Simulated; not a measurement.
# (MgO)2(LiF)1 [001] superlattice, started as rocksalt type: phonons and vibrational spectra, part 2 of 3

Wanted: phonon frequencies of (MgO)2(LiF)1 [001] superlattice, started as rocksalt type and what follows from them.

DFT LDA, scalar-relativistic, plane waves, PAW.

So far: Set-up; Relaxation. The relaxed cell has a = 2.901, c = 12.304 Å (conventional setting).

The structure was built from a prototype and need not be the compound's stable phase.

## (3) Tight relaxation

Phonons need a cell at rest on their own settings, so the relaxation is repeated with tight tolerances on forces and stress, using the mesh and the filling of the phonon run that follows.

Contents of input.yaml:

```yaml
crystal:
  lattice:
    - [2.051036, 2.051036, 0.0]
    - [-2.051036, 2.051036, 0.0]
    - [2.051036, 0.0, 6.1518405351]
  atoms:
    - { symbol: F, position: [0.1666666667, 0.8333333333, 0.6666666667] }
    - { symbol: Li, position: [0.6666666667, 0.3333333333, 0.6666666667] }
    - { symbol: Mg, position: [0.000254173, -0.000254173, -0.000508346] }
    - { symbol: Mg, position: [0.3330791603, 0.6669208397, 0.3338416794] }
    - { symbol: O, position: [0.5032912945, 0.4967087055, -0.0065825891] }
    - { symbol: O, position: [0.8300420388, 0.1699579612, 0.3399159224] }
kpoints:
  mp_grid: { grid: [8, 8, 8] }
hamiltonian:
  xc: lda
scf:
  occupations: { method: fixed }
output:
  forces: true
  stress: true
  eigenvalues: true
  write_density: true
  write_potential: true
  elf: true
  volumetric_format: npy
relax:
  adjacent_minimum: "off"
  f_tol: 0.001
  max_steps: 60
  cell: { stress_tol: 0.01 }
```

Launch:

```console
> dft run input.yaml --threads 8 --pin off --max-ram 14336MiB --backend cpu --events-out ev --progress --plain --runs-dir out
```

Numbers of over 12 decimals in the logs are rounded to 6 here.

What it wrote:

```text
[...]
Crystal: 6 atoms, lattice volume = 51.758 Å³
Basis set: ecut = 420 eV, 977 PW (Γ)
Bands: 27, of which v1, the nominal top of the filled ones, is band 21 counted from 1 (20 counted from 0)
Symmetry: 16 space group operations
[...]
k-points: 59 of 512
[...]
- [2.051025, 2.051025, 0]
    - [-2.051025, 2.051025, 0]
    - [2.051025, 0, 6.151769]
  atoms:
    - { symbol: F, position: [0.166667, 0.833333, 0.666667] }
    - { symbol: Li, position: [0.666667, 0.333333, 0.666667] }
    - { symbol: Mg, position: [0.00025404, -0.00025404, -0.000508079] }
    - { symbol: Mg, position: [0.333079, 0.666921, 0.333841] }
    - { symbol: O, position: [0.503292, 0.496708, -0.00658439] }
    - { symbol: O, position: [0.830041, 0.169959, 0.339918] }
[key lines of the parts left out:]
SCF converged after 4 iterations
Free energy (F): -5918.593695 eV
Fermi energy:    6.731518 eV
P = ⅓ Tr σ = -0.0052 GPa (-0.052 kbar)
```

Wall time 0.85 s (8 threads of AMD EPYC 9R45, shared host); peak memory 0.5 GiB.

Little changed from the start: no atom moved by 0.005 Å and no cell edge by 0.1 %.

Numbers from this step:

| Item | Value |
| --- | --- |
| pressure | -0.005247 GPa |

Electrostatic potential energy in the ac plane of the conventional cell at fractional y = 0.000, with atoms of F and Li and Mg and O within 0.2 Å of it. With pseudopotentials it is smooth inside the atoms' cores, unlike the true potential.

Values in eV, 24 rows by 14 columns, each cell a mean:
```
-19 -15  -7   2   8  10  10  11  10   9   7   0  -9 -16
  6   7   8  10  10  11  11  11  11  11  10   9   8   7
 -8  -4   3  10  11  11  11  11  11  11  11   8   1  -6
-45 -37 -25  -5  10  10  10  10  10  10   8 -10 -27 -39
-31 -25 -14   2  10  10  10  10  10  10   9  -1 -16 -27
  4   6   8  10  10  10  11  11  11  10  10   9   8   5
-16 -12  -5   2   6   9  10  10  10   8   6   1  -6 -13
-51 -50 -38 -14   1   6   9   9   8   6  -2 -20 -42 -50
-47 -43 -29  -9   2   7   9  10   9   6   0 -14 -33 -45
 -4  -2   1   5   8   9  10  11  10   9   7   4   1  -3
 -7  -4   3   9  10  11  11  11  11  11  10   8   2  -5
-39 -35 -26  -4  10  11  11  10  11  11   8 -10 -28 -36
-34 -29 -18   1  11  11  11  11  11  11   9  -3 -20 -30
  2   4   7   9  10  11  11  11  11  11  10   9   6   3
-17 -13  -6   2   6   9  10  11  10   8   5   0  -7 -14
-52 -51 -39 -14   1   6   9   9   8   6  -2 -20 -42 -51
-46 -42 -29  -9   2   7   9  10   9   6   0 -13 -32 -43
 -3  -1   2   6   8   9  10  10  10   9   8   5   2  -1
 -3   0   5  10  11  11  10  10  10  11  10   9   4  -1
-42 -34 -22  -3  10  10  10  10  10  10   8  -8 -25 -36
-37 -30 -18   0  10  10  10  10  10  11   9  -4 -21 -32
  3   5   9  11  11  11  11  11  11  11  11  11   8   5
  0   1   5   8  10  10  11  11  11  10   9   8   4   1
-26 -21 -12  -1   7   9  10  10  10   9   6  -4 -14 -22
```
Columns run along a (2.9 Å; values clipped at the 3rd and 97th percentile), rows up along c (12.3 Å), edges of the conventional cell, whose origin can differ from the input's. Atoms in or near the plane, at fractional coordinates: F at (0.00, 0.50), Li at (0.00, 0.00), Mg at (0.00, 0.67), Mg at (0.00, 0.33), O at (0.00, 0.16), O at (0.00, 0.84).

Valence density in the ac plane of the conventional cell at fractional y = 0.000, with atoms of F and Li and Mg and O within 0.2 Å of it. It is the smooth field of the valence electrons, not physical close to the nuclei.

Ten steps, logarithmic in the rise over the least value, from '_' (0 e/Å³) to '@' (22 e/Å³), each cell a mean:
```
**++--________________..--++
......__________________....
====--::..__________..::--==
####**==::..____....--==**##
****++--::..______..::==++**
--::::..____________....::::
====::________________..::==
@@@@##--..__________..==##@@
@@%%**::____________..--**%%
::::..__________________..::
====--::..__________..::--==
%%##**==::..______..::==**%%
####++--..________..::==**##
--::::..______________..::::
====::________________..::==
@@@@##--..__________..==##@@
%%%%**::____________..--**%%
::::..__________________..::
==----::..__________..::--==
##**++==::..______..::==**##
##**++--::..______..::==++**
----::....__________....::--
::..____________________....
##**==..______________..==**
```
Columns run along a (2.9 Å), rows up along c (12.3 Å), edges of the conventional cell, whose origin can differ from the input's. Atoms in or near the plane, at fractional coordinates: F at (0.00, 0.50), Li at (0.00, 0.00), Mg at (0.00, 0.67), Mg at (0.00, 0.33), O at (0.00, 0.16), O at (0.00, 0.84).

ELF in the ac plane of the conventional cell at fractional y = 0.000, with atoms of F and Li and Mg and O within 0.2 Å of it. It is the smooth field of the valence electrons, not physical close to the nuclei.

Ten even steps from '_' (0.02) to '@' (0.91), each cell a mean:
```
##**--________________..==**
--::::::..__________..::::::
%%%%%%##++--..__..--**##%%%%
++**%%%%##++::..::++%%%%%%**
####%%%%**==....::==##%%%%##
****++==::..______..--==++**
::::..__________________..::
------::______________::----
------..______________::----
......__________________....
####**++--..______..--++####
**##%%%%**--____..==##%%%%##
##%%%%%%++::____..--**%%%%%%
++++==--..__________::--==++
::....__________________..::
------::______________::==--
------..______________::----
::......______________....::
%%%%##**==::..__..::++**##%%
++**%%%%##==::..::++##%%%%**
**##%%%%##==::..::++##%%%%##
######**==::____..::==**####
::....__________________....
@@%%++..______________::**@@
```
Columns run along a (2.9 Å), rows up along c (12.3 Å), edges of the conventional cell, whose origin can differ from the input's. Atoms in or near the plane, at fractional coordinates: F at (0.00, 0.50), Li at (0.00, 0.00), Mg at (0.00, 0.67), Mg at (0.00, 0.33), O at (0.00, 0.16), O at (0.00, 0.84).

The largest force component left is 0.18 meV/Å and the pressure is -0.005 GPa, within the tolerances set. The cell now holds 8.63 Å³/atom.

(Part 2 of 3 ends here.)

[Logs are printed without paths, hosts, clocks, repeated set-up lines and the standing remarks that a program may print on its own settings, such as how far it seeks lower states.]

[Hosts, paths, dates, database ids (printed as entryN), source tags and the programs' standing remarks are cut or masked in the printed files.]
